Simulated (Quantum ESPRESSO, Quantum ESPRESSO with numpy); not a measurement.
# TiO2 (invented, CdI2 type): deformation potentials from strained cells, part 2 of 2

What does a small strain do to the gap and valleys of TiO2 (invented, CdI2 type)? The cell was relaxed beforehand at this level; its volume lies 17.3 % over that of the starting entry.

Quantum ESPRESSO 7.5; DFT PBE, scalar-relativistic, plane waves, GBRV ultrasoft pseudopotentials.

So far. Step 2 (Ground state): At this level the gap is 2.68 eV on the k-mesh of the self-consistent run, which can miss the band edges. Step 3 (Effective masses): The refined gap is 2.639 eV, 42 meV under the value on the ground-state mesh, which misses an extremum.

## (14) Ground state of the strained cell: along z, -1 %

The cell differs from the one that the last finished run ended in (c 5.552 → 5.442 Å).

File relax.in:

```
&CONTROL
  calculation   = 'relax'
  prefix        = 'x'
  outdir        = './tmp'
  pseudo_dir    = './pseudo'
  tprnfor       = .true.
  tstress       = .true.
  forc_conv_thr = 1.5d-04
  etot_conv_thr = 1.0d-06
  nstep         = 40
/
&SYSTEM
  ibrav       = 0
  nat         = 3
  ntyp        = 2
  ecutwfc     = 45.0
  ecutrho     = 270.0
  occupations = 'fixed'
  nbnd        = 14
/
&ELECTRONS
  conv_thr         = 1.0d-10
  mixing_beta      = 0.7
  electron_maxstep = 100
/
&IONS
/
ATOMIC_SPECIES
 Ti     47.8670  Ti.upf
 O      15.9990  O.upf
CELL_PARAMETERS angstrom
     2.990746813    0.000000000    0.000000000
    -1.495373407    2.590062717    0.000000000
     0.000000000    0.000000000    5.441770764
ATOMIC_POSITIONS crystal
 Ti     0.000000000   0.000000000   0.000000000
 O      0.333333333   0.666666667   0.175730090
 O      0.666666667   0.333333333   0.824269910
K_POINTS automatic
 6 6 4 0 0 0
```

Run with:

```
$ OMP_NUM_THREADS=1 mpirun -n 4 pw.x -nk 4 -in relax.in > relax.out
```

It took 12 s on 4 MPI ranks of Intel Xeon Platinum 8488C (Sapphire Rapids), shared host; peak memory 0.17 GiB; 46 s of CPU time.

The relaxation ends 0.6 meV an atom lower, with a largest force of 6.1e-5 eV/Å.

## (15) Strained cell: along z, -1 %

File bands.in:

```
&CONTROL
  verbosity = 'high'
  calculation   = 'bands'
  prefix        = 'x'
  outdir        = './tmp'
  pseudo_dir    = './pseudo'
/
&SYSTEM
  nbnd = 19
  ibrav       = 0
  nat         = 3
  ntyp        = 2
  ecutwfc     = 45.0
  ecutrho     = 270.0
  occupations = 'fixed'
/
&ELECTRONS
  diago_full_acc = .true.
  diago_thr_init = 1.0d-9
  conv_thr         = 1.0d-10
  mixing_beta      = 0.7
  electron_maxstep = 100
/
ATOMIC_SPECIES
 Ti     47.8670  Ti.upf
 O      15.9990  O.upf
CELL_PARAMETERS angstrom
     2.990746813    0.000000000    0.000000000
    -1.495373407    2.590062717    0.000000000
     0.000000000    0.000000000    5.441770764
ATOMIC_POSITIONS crystal
 Ti     0.000000000   0.000000000   0.000000000
 O      0.333333333   0.666666667   0.177461717
 O      0.666666667   0.333333333   0.822538283
K_POINTS crystal
 8
   0.000000000  0.000000000  0.500000000 1
   0.333333333  0.333333333  0.000000000 1
   0.500000000  0.500000000  0.500000000 1
   0.000000000  0.500000000  0.500000000 1
   0.500000000  0.000000000  0.500000000 1
  -0.275884291  0.137945322 -0.000033536 1
  -0.137938969 -0.137945322 -0.000033536 1
  -0.137938969  0.275884291  0.000033536 1
```

Run with:

```
$ OMP_NUM_THREADS=1 mpirun -n 4 pw.x -nk 4 -in bands.in > bands.out
```

Wall time 1.8 s (4 MPI ranks); peak memory 0.17 GiB.

From the highest filled level of the list; bands 1 to 12 are filled. Levels at the listed points:

```csv
k1,k2,k3,band 10 (eV),band 11 (eV),band 12 (eV),band 13 (eV),band 14 (eV),band 15 (eV)
0,0,0.5,-0.9553,-0.2581,-0.2581,2.633,2.633,4.353
0.3333,0.3333,0,-1.525,-1.525,-1.11,2.82,3.91,3.91
0.5,0.5,0.5,-1.723,-1.27,-0.6299,2.871,3.665,3.733
0,0.5,0.5,-1.723,-1.27,-0.6299,2.871,3.665,3.733
0.5,0,0.5,-1.723,-1.27,-0.6299,2.871,3.665,3.733
-0.2759,0.1379,0,-1.891,-1.3,0,3.253,3.305,4.051
-0.1379,-0.1379,0,-1.891,-1.3,0,3.253,3.305,4.051
-0.1379,0.2759,0,-1.891,-1.3,0,3.253,3.305,4.051
```

## (16) Deformation potentials

Levels of different cells share no zero. Differences between bands need none; single edges are taken against the potential at the nuclei and a deep semicore band.

This step: DFT PBE, scalar-relativistic, plane waves, GBRV ultrasoft pseudopotentials (Quantum ESPRESSO with numpy post-processing).

This step gave:

```yaml
modulus_for_uniform_scaling_voigt: 81.8 GPa
conduction_volume_potential: 0.487 eV, from the deepest semicore band
valence_volume_potential: 2.909 eV, from the deepest semicore band
longitudinal_constants: 296, 296, 2.2 GPa, along x, y and z of the run's Cartesian frame, ions relaxed
effective_acoustic_potentials: 1.53, 3.25 eV, electrons and holes, as the scattering model takes them: the volume part, with a shear part where a uniaxial potential or b and d were obtained; below cubic symmetry the r.m.s. over the strain directions that were run, each counted once
bulk_modulus: 2.2 GPa
volume_deformation_potential_of_the_gap: -2.422 eV, dE_gap/dlnV
```

Central differences at +-0.01; hydro per unit volume strain; mean over a degenerate set; potential at the nuclei: smooth potential under a Gaussian of 0.2 Å, mean over atoms; neither reference gives absolute potentials. Deformation, by row:

```csv
strain,band,point,kx (Å⁻¹),ky (Å⁻¹),kz (Å⁻¹),"dE/d(strain), from the electrostatic potential at the nuclei (eV)",the same from the deepest semicore band (eV),lowest branch less the mean (eV),highest branch less the mean (eV)
hydro,conduction,A,0,0,-0.572,-1.018,0.487,0,0
hydro,conduction,K,-1.401,0,0,-2.608,-1.103,-,-
hydro,conduction,L,-1.05,0.606,-0.572,0.683,2.188,-,-
hydro,valence,Γ-K 0.41,-0.58,0,0,1.404,2.909,-,-
xx,conduction,A,0,0,-0.572,-1.525,0.728,-2.045,2.045
xx,conduction,K,-1.401,0,0,-3.997,-1.744,-,-
xx,conduction,L,-1.05,0.606,-0.572,1.298,3.55,-,-
xx,conduction,L,0,-1.213,-0.572,0.479,2.732,-,-
xx,valence,Γ-K 0.41,-0.58,0,0,2.203,4.456,-,-
xx,valence,Γ-K 0.41,-0.29,-0.502,0,2.387,4.639,-,-
zz,conduction,A,0,0,-0.572,0.02,0.02,0,0
zz,conduction,K,-1.401,0,0,0.176,0.176,-,-
zz,conduction,L,-1.05,0.606,-0.572,0.033,0.034,-,-
zz,valence,Γ-K 0.41,-0.58,0,0,-0.433,-0.433,-,-
```

One per cent more volume, by uniform scaling, moves the gap of 2.64 eV by -24 meV.

## (17) Results

```yaml
modulus_for_uniform_scaling_voigt: 81.8 GPa
conduction_volume_potential: 0.487 eV, from the deepest semicore band
valence_volume_potential: 2.909 eV, from the deepest semicore band
longitudinal_constants: 296, 296, 2.2 GPa, along x, y and z of the run's Cartesian frame, ions relaxed
effective_acoustic_potentials: 1.53, 3.25 eV, electrons and holes, as the scattering model takes them: the volume part, with a shear part where a uniaxial potential or b and d were obtained; below cubic symmetry the r.m.s. over the strain directions that were run, each counted once
bulk_modulus: 2.2 GPa
volume_deformation_potential_of_the_gap: -2.422 eV, dE_gap/dlnV
```

In words: The gap changes by -2.42 eV per unit of uniform volume strain; no pressure coefficient is given, since the simple scheme used here fails for monoclinic and triclinic cells, for very soft cells and where levels near the edge can cross. Uniform shrinking of the cell opens the gap. Differences between bands need no reference. Shifts of a single edge depend on the reference, and neither one used here is absolute. The structure was built on a prototype and is not known to exist; its stability against other structures was not tested.

[Launcher and loader lines and one remark on files are left out of these logs.]

[Logs are printed without paths, hosts, clocks, repeated set-up lines and the standing remarks that a program may print on its own settings, such as how far it seeks lower states.]

[Hosts, paths, dates, database ids (printed as entryN), source tags and the programs' standing remarks are cut or masked in the printed files.]
